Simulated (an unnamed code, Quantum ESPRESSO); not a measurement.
# CdH2 (invented, CdI2 type): band edges in two programs

How far can the band-edge numbers of CdH2 (invented, CdI2 type) be trusted? Compute them twice, with different programs.

Calculated with Quantum ESPRESSO 7.5 and the unnamed code; DFT PBE, scalar-relativistic, plane waves, SG15 norm-conserving pseudopotentials, in the first sound run; inputs show where later runs differ.

## 1. Set-up

Symmetry: P-3m1, No. 164, trigonal system. Conventional cell: a = 3.170 Å, b = 3.170 Å, c = 5.156 Å, α = 90.00°, β = 90.00°, γ = 120.00°. Cd has 6 H at 2.09 Å nearest. Nearest to H lie 3 Cd at 2.09 Å. Farther neighbours are not listed.

## 2. Ground state, Quantum ESPRESSO

The self-consistent density of the unstrained cell, on which its band runs build.

The input, scf.in:

```
 &control
    calculation='scf',
    prefix='x',
    outdir='./tmp',
    pseudo_dir='./pseudo',
    tprnfor=.true.,
    tstress=.true.,
 /
 &system
    ibrav=0,
    nat=3,
    ntyp=2,
    ecutwfc=60.0,
    occupations='fixed',
    nbnd=13,
 /
 &electrons
    conv_thr=1.0d-12,
    mixing_beta=0.7,
    electron_maxstep=100,
 /
ATOMIC_SPECIES
 Cd    112.4140  Cd.upf
 H       1.0080  H.upf
CELL_PARAMETERS angstrom
     3.169670941    0.000000000    0.000000000
    -1.584835470    2.745015557    0.000000000
     0.000000000    0.000000000    5.156278578
ATOMIC_POSITIONS crystal
 Cd     0.000000000   0.000000000   0.000000000
 H      0.333333333   0.666666667   0.197676118
 H      0.666666667   0.333333333   0.802323882
K_POINTS automatic
 9 9 4 0 0 0
```

The run is started by

```console
$ OMP_NUM_THREADS=1 mpirun -n 4 pw.x -nk 4 -in scf.in > scf.out
```

Output:

```text
Program PWSCF v.7.5

     This program is part of the open-source Quantum ESPRESSO suite
     for quantum simulation of materials; please cite
         "P. Giannozzi et al., J. Phys.:Condens. Matter 21 395502 (2009);
         "P. Giannozzi et al., J. Phys.:Condens. Matter 29 465901 (2017);
         "P. Giannozzi et al., J. Chem. Phys. 152 154105 (2020);
     in publications or presentations arising from this work. More details at

     Message from routine setup:
     using ibrav=0 with symmetry is DISCOURAGED, use correct ibrav instead

     G-vector sticks info
     --------------------
     sticks:   dense  smooth     PW     G-vecs:    dense   smooth      PW
     Sum         595     595    187                19027    19027    3177

     Using Slab Decomposition

     bravais-lattice index     =            0
     lattice parameter (alat)  =       5.9898  a.u.
     unit-cell volume          =     302.7554 (a.u.)^3
     number of atoms/cell      =            3
     number of atomic types    =            2
     number of electrons       =        22.00
     number of Kohn-Sham states=           13
     kinetic-energy cutoff     =      60.0000  Ry
     charge density cutoff     =     240.0000  Ry
     scf convergence threshold =      1.0E-12
     mixing beta               =       0.7000
     number of iterations used =            8  plain     mixing
     Exchange-correlation= PBE
                           (   1   4   3   4   0   0   0)

     celldm(1)=   5.989810  celldm(2)=   0.000000  celldm(3)=   0.000000
     celldm(4)=   0.000000  celldm(5)=   0.000000  celldm(6)=   0.000000

     crystal axes: (cart. coord. in units of alat)
               a(1) = (   1.000000   0.000000   0.000000 )
               a(2) = (  -0.500000   0.866025   0.000000 )
               a(3) = (   0.000000   0.000000   1.626755 )

     reciprocal axes: (cart. coord. in units 2 pi/alat)
               b(1) = (  1.000000  0.577350 -0.000000 )
               b(2) = (  0.000000  1.154701  0.000000 )
               b(3) = (  0.000000 -0.000000  0.614721 )

     PseudoPot. # 1 for Cd read from file:
     ./pseudo/Cd.upf
     Pseudo is Norm-conserving, Zval = 20.0
     Using radial grid of  602 points,  6 beta functions with:
                l(1) =   0
                l(2) =   0
                l(3) =   1
                l(4) =   1
                l(5) =   2
                l(6) =   2

     PseudoPot. # 2 for H  read from file:
     ./pseudo/H.upf
     Pseudo is Norm-conserving, Zval =  1.0
     Using radial grid of  602 points,  2 beta functions with:
                l(1) =   0
                l(2) =   0

     atomic species   valence    mass     pseudopotential
     Cd               20.00   112.41400     Cd( 1.00)
     H                 1.00     1.00800     H ( 1.00)

     12 Sym. Ops., with inversion, found

   Cartesian axes

     site n.     atom                  positions (alat units)
         1        Cd     tau(   1) = (   0.0000000   0.0000000   0.0000000  )
         2        H      tau(   2) = (  -0.0000000   0.5773503   0.3215706  )
         3        H      tau(   3) = (   0.5000000   0.2886751   1.3051845  )

     number of k points=    43
                       cart. coord. in units 2pi/alat
        k(    1) = (   0.0000000   0.0000000   0.0000000), wk =   0.0061728
        k(    2) = (   0.0000000   0.0000000   0.1536802), wk =   0.0123457
        k(    3) = (   0.0000000   0.0000000  -0.3073603), wk =   0.0061728
        k(    4) = (   0.0000000   0.1283001   0.0000000), wk =   0.0370370
        k(    5) = (   0.0000000   0.1283001   0.1536802), wk =   0.0370370
        k(    6) = (   0.0000000   0.1283001  -0.3073603), wk =   0.0370370
        k(    7) = (   0.0000000   0.2566001   0.0000000), wk =   0.0370370
        k(    8) = (   0.0000000   0.2566001   0.1536802), wk =   0.0370370
        k(    9) = (   0.0000000   0.2566001  -0.3073603), wk =   0.0370370
        k(   10) = (   0.0000000   0.3849002   0.0000000), wk =   0.0370370
        k(   11) = (   0.0000000   0.3849002   0.1536802), wk =   0.0370370
        k(   12) = (   0.0000000   0.3849002  -0.3073603), wk =   0.0370370
        k(   13) = (   0.0000000   0.5132002   0.0000000), wk =   0.0370370
        k(   14) = (   0.0000000   0.5132002   0.1536802), wk =   0.0370370
        k(   15) = (   0.0000000   0.5132002  -0.3073603), wk =   0.0370370
        k(   16) = (   0.1111111   0.1924501   0.0000000), wk =   0.0370370
[...]
k(   36) = (   0.3333333   0.5773503  -0.3073603), wk =   0.0123457
        k(   37) = (   0.0000000   0.1283001  -0.1536802), wk =   0.0370370
        k(   38) = (   0.0000000   0.2566001  -0.1536802), wk =   0.0370370
        k(   39) = (   0.0000000   0.3849002  -0.1536802), wk =   0.0370370
        k(   40) = (   0.0000000   0.5132002  -0.1536802), wk =   0.0370370
        k(   41) = (  -0.1111111   0.3207501  -0.1536802), wk =   0.0740741
        k(   42) = (  -0.1111111   0.4490502  -0.1536802), wk =   0.0740741
        k(   43) = (  -0.2222222   0.5132002  -0.1536802), wk =   0.0740741

     Dense  grid:    19027 G-vectors     FFT dimensions: (  30,  30,  50)

     Initial potential from superposition of free atoms

     starting charge      21.9613, renormalised to      22.0000
     Starting wfcs are random

     per-process dynamical memory:    19.2 Mb

     Self-consistent Calculation

     iteration #  1     ecut=    60.00 Ry     beta= 0.70
     Davidson diagonalization with overlap
     ethr =  1.00E-02,  avg # of iterations =  9.5

     Threshold (ethr) on eigenvalues was too large:
     Diagonalizing with lowered threshold

     Davidson diagonalization with overlap
     ethr =  7.02E-04,  avg # of iterations =  1.3

     total energy              =    -313.07370321 Ry
     estimated scf accuracy    <       0.15018358 Ry

     iteration #  2     ecut=    60.00 Ry     beta= 0.70
     Davidson diagonalization with overlap
     ethr =  6.83E-04,  avg # of iterations =  2.0

     total energy              =    -313.10960792 Ry
     estimated scf accuracy    <       0.02303847 Ry

     iteration #  3     ecut=    60.00 Ry     beta= 0.70
     Davidson diagonalization with overlap
     ethr =  1.05E-04,  avg # of iterations =  2.1

     total energy              =    -313.11494769 Ry
     estimated scf accuracy    <       0.00020755 Ry

     iteration #  4     ecut=    60.00 Ry     beta= 0.70
     Davidson diagonalization with overlap
     ethr =  9.43E-07,  avg # of iterations =  3.3

     total energy              =    -313.11498357 Ry
     estimated scf accuracy    <       0.00001444 Ry

[...]
total energy              =    -313.11498661 Ry
     estimated scf accuracy    <          6.5E-11 Ry

     iteration #  9     ecut=    60.00 Ry     beta= 0.70
     Davidson diagonalization with overlap
     ethr =  2.93E-13,  avg # of iterations =  2.0

     total energy              =    -313.11498661 Ry
     estimated scf accuracy    <          1.6E-12 Ry

     iteration # 10     ecut=    60.00 Ry     beta= 0.70
     Davidson diagonalization with overlap
     ethr =  1.00E-13,  avg # of iterations =  1.0

     End of self-consistent calculation

          k = 0.0000 0.0000 0.0000 (  2359 PWs)   bands (ev):

   -96.3789 -57.4162 -57.4162 -57.4148  -3.2449  -2.4769  -2.4769  -1.9727
    -1.9727  -1.5057   2.8196   9.9561  15.1299

          k = 0.0000 0.0000 0.1537 (  2394 PWs)   bands (ev):

   -96.3789 -57.4162 -57.4162 -57.4148  -3.2333  -2.4768  -2.4768  -1.9732
    -1.9732  -1.4043   2.4204  10.9114  14.7292

          k = 0.0000 0.0000-0.3074 (  2412 PWs)   bands (ev):

   -96.3789 -57.4162 -57.4162 -57.4148  -3.2221  -2.4766  -2.4766  -1.9737
    -1.9737  -1.2873   2.0441  12.2897  13.9012

          k = 0.0000 0.1283 0.0000 (  2381 PWs)   bands (ev):

   -96.3787 -57.4189 -57.4169 -57.4145  -3.0762  -2.5398  -2.3968  -2.0873
    -1.9861  -1.3909   3.1685  10.1555  14.4271

          k = 0.0000 0.1283 0.1537 (  2392 PWs)   bands (ev):

   -96.3787 -57.4189 -57.4169 -57.4145  -3.0683  -2.5403  -2.3967  -2.0919
    -1.9867  -1.2854   2.7703  11.0606  14.3325

          k = 0.0000 0.1283-0.3074 (  2400 PWs)   bands (ev):

   -96.3787 -57.4189 -57.4169 -57.4145  -3.0596  -2.5409  -2.3966  -2.0950
    -1.9872  -1.1712   2.4019  12.2931  13.5919

          k = 0.0000 0.2566 0.0000 (  2373 PWs)   bands (ev):

   -96.3783 -57.4259 -57.4187 -57.4138  -2.9434  -2.4824  -2.2906  -2.1889
    -2.0184  -0.9346   4.0354  10.7357  11.8458

          k = 0.0000 0.2566 0.1537 (  2372 PWs)   bands (ev):

   -96.3783 -57.4259 -57.4187 -57.4138  -2.9460  -2.4832  -2.2961  -2.1889
    -2.0191  -0.8218   3.6432  11.0371  12.8883

          k = 0.0000 0.2566-0.3074 (  2388 PWs)   bands (ev):

   -96.3783 -57.4259 -57.4187 -57.4138  -2.9416  -2.4857  -2.3000  -2.1888
    -2.0198  -0.7179   3.3067  11.3818  12.5901

          k = 0.0000 0.3849 0.0000 (  2371 PWs)   bands (ev):

   -96.3778 -57.4339 -57.4208 -57.4129  -3.1649  -2.5114  -2.1327  -2.0669
    -1.9273   0.0916   4.9013   9.3592  11.4888

          k = 0.0000 0.3849 0.1537 (  2376 PWs)   bands (ev):

   -96.3778 -57.4339 -57.4208 -57.4129  -3.1695  -2.5176  -2.1287  -2.0678
    -1.9273   0.2013   4.5932   9.1976  11.6836

          k = 0.0000 0.3849-0.3074 (  2388 PWs)   bands (ev):

   -96.3778 -57.4339 -57.4208 -57.4129  -3.1684  -2.5236  -2.1239  -2.0685
    -1.9273   0.2833   4.3791   9.1083  11.2147

          k = 0.0000 0.5132 0.0000 (  2362 PWs)   bands (ev):

   -96.3775 -57.4390 -57.4222 -57.4124  -3.3270  -2.6073  -2.0893  -1.9838
    -1.7571   1.4517   4.5968   8.7462  10.4881

          k = 0.0000 0.5132 0.1537 (  2375 PWs)   bands (ev):

   -96.3775 -57.4390 -57.4222 -57.4124  -3.3302  -2.6127  -2.0903  -1.9765
    -1.7571   1.5410   4.5707   8.4479   9.9616

          k = 0.0000 0.5132-0.3074 (  2374 PWs)   bands (ev):

   -96.3775 -57.4390 -57.4222 -57.4124  -3.3313  -2.6180  -2.0912  -1.9687
    -1.7570   1.5976   4.6360   8.1247   9.4975

          k = 0.1111 0.1925 0.0000 (  2375 PWs)   bands (ev):

   -96.3784 -57.4236 -57.4184 -57.4140  -2.8296  -2.6770  -2.2373  -2.2214
    -2.0196  -1.0910   3.7755  10.5490  13.1655

          k = 0.1111 0.1925 0.1537 (  2383 PWs)   bands (ev):

[...]
k = 0.1111 0.1925-0.3074 (  2380 PWs)   bands (ev):

[...]
k = 0.1111 0.3208 0.0000 (  2375 PWs)   bands (ev):

[...]
k = 0.1111 0.3208 0.1537 (  2383 PWs)   bands (ev):

[...]
k = 0.1111 0.3208-0.3074 (  2380 PWs)   bands (ev):

[...]
k = 0.1111 0.4491 0.0000 (  2367 PWs)   bands (ev):

[...]
k = 0.1111 0.4491 0.1537 (  2368 PWs)   bands (ev):

[...]
k = 0.1111 0.4491-0.3074 (  2372 PWs)   bands (ev):

[...]
k = 0.1111 0.5774 0.0000 (  2372 PWs)   bands (ev):

[...]
k = 0.1111 0.5774 0.1537 (  2374 PWs)   bands (ev):

[...]
k = 0.1111 0.5774-0.3074 (  2382 PWs)   bands (ev):

[...]
k = 0.2222 0.3849 0.0000 (  2377 PWs)   bands (ev):

[...]
k = 0.2222 0.3849 0.1537 (  2380 PWs)   bands (ev):

[...]
k = 0.2222 0.3849-0.3074 (  2376 PWs)   bands (ev):

[...]
k = 0.2222 0.5132 0.0000 (  2369 PWs)   bands (ev):

[...]
k = 0.2222 0.5132 0.1537 (  2371 PWs)   bands (ev):

[...]
k = 0.2222 0.5132-0.3074 (  2358 PWs)   bands (ev):

[...]
k = 0.3333 0.5774 0.0000 (  2400 PWs)   bands (ev):

[...]
k = 0.3333 0.5774 0.1537 (  2358 PWs)   bands (ev):

[...]
k = 0.3333 0.5774-0.3074 (  2358 PWs)   bands (ev):

   -96.3772 -57.4329 -57.4329 -57.4120  -2.7408  -2.7408  -2.2896  -2.2896
    -1.9952   4.1568   4.1568   7.1741  11.0434

          k = 0.0000 0.1283-0.1537 (  2392 PWs)   bands (ev):

   -96.3787 -57.4189 -57.4169 -57.4145  -3.0671  -2.5405  -2.3967  -2.0909
    -1.9867  -1.2896   2.7745  11.0661  14.0488

          k = 0.0000 0.2566-0.1537 (  2372 PWs)   bands (ev):

   -96.3783 -57.4259 -57.4187 -57.4138  -2.9390  -2.4850  -2.2950  -2.1888
    -2.0191  -0.8404   3.6731  11.1987  11.9925

          k = 0.0000 0.3849-0.1537 (  2376 PWs)   bands (ev):

   -96.3778 -57.4339 -57.4208 -57.4129  -3.1637  -2.5176  -2.1278  -2.0677
    -1.9274   0.1663   4.6888   9.1239  11.3205

          k = 0.0000 0.5132-0.1537 (  2375 PWs)   bands (ev):

   -96.3775 -57.4390 -57.4222 -57.4124  -3.3281  -2.6127  -2.0902  -1.9760
    -1.7571   1.5048   4.6680   8.3393   9.9461

          k =-0.1111 0.3208-0.1537 (  2383 PWs)   bands (ev):

   -96.3779 -57.4305 -57.4209 -57.4132  -2.9532  -2.5001  -2.3709  -2.0878
    -1.9843  -0.1844   4.3653  10.3808  11.2834

          k =-0.1111 0.4491-0.1537 (  2368 PWs)   bands (ev):

   -96.3775 -57.4365 -57.4232 -57.4125  -3.1722  -2.5433  -2.1890  -2.0851
    -1.8741   1.1379   4.9925   8.4696  10.4744

          k =-0.2222 0.5132-0.1537 (  2371 PWs)   bands (ev):

   -96.3773 -57.4363 -57.4278 -57.4121  -3.0074  -2.4713  -2.4229  -2.1428
    -1.9528   2.6061   4.8775   7.7912  10.2335

     highest occupied, lowest unoccupied level (ev):     5.2578    6.8923

!    total energy              =    -313.11498661 Ry
     estimated scf accuracy    <          3.0E-14 Ry

     The total energy is the sum of the following terms:
     one-electron contribution =    -259.34939747 Ry
     hartree contribution      =     128.38822244 Ry
     xc contribution           =     -29.07243612 Ry
     ewald contribution        =    -153.08137546 Ry

     convergence has been achieved in  10 iterations

     Forces acting on atoms (cartesian axes, Ry/au):

     atom    1 type  1   force =     0.00000000    0.00000000    0.00000000
     atom    2 type  2   force =    -0.00000000   -0.00000000   -0.00000874
     atom    3 type  2   force =     0.00000000    0.00000000    0.00000874

     Total force =     0.000012     Total SCF correction =     0.000000

     Computing stress (Cartesian axis) and pressure

          total   stress  (Ry/bohr**3)                   (kbar)     P=       -0.72
  -0.00000444   0.00000000  -0.00000000           -0.65        0.00       -0.00
   0.00000000  -0.00000444  -0.00000000            0.00       -0.65       -0.00
   0.00000000   0.00000000  -0.00000591            0.00        0.00       -0.87

     Writing all to output data dir ./tmp/x.save/ :
     XML data file, charge density, pseudopotentials, collected wavefunctions

   JOB DONE.
```

Wall time 6.6 s (4 MPI ranks of Arm Neoverse V1, shared host); peak memory 0.09 GiB; 26 s of CPU time.

A gap read on the k-mesh alone can miss the band edges.

Numbers from this step:

| Item | Value |
| --- | --- |
| free energy | -4260.1464 eV |
| energy per atom | -1420.0488 eV |
| volume per atom | 14.95 Å³ |
| pressure | -0.07233 GPa |
| gap on the ground-state mesh | 1.635 eV |

At this level the gap is 1.63 eV on the k-mesh of the self-consistent run, which can miss the band edges.

(Part 1 of 4 ends here.)

[Launcher and loader lines and one remark on files are left out of these logs.]

[Logs are printed without paths, hosts, clocks, repeated set-up lines and the standing remarks that a program may print on its own settings, such as how far it seeks lower states.]

[Hosts, paths, dates, database ids (printed as entryN), source tags and the programs' standing remarks are cut or masked in the printed files.]
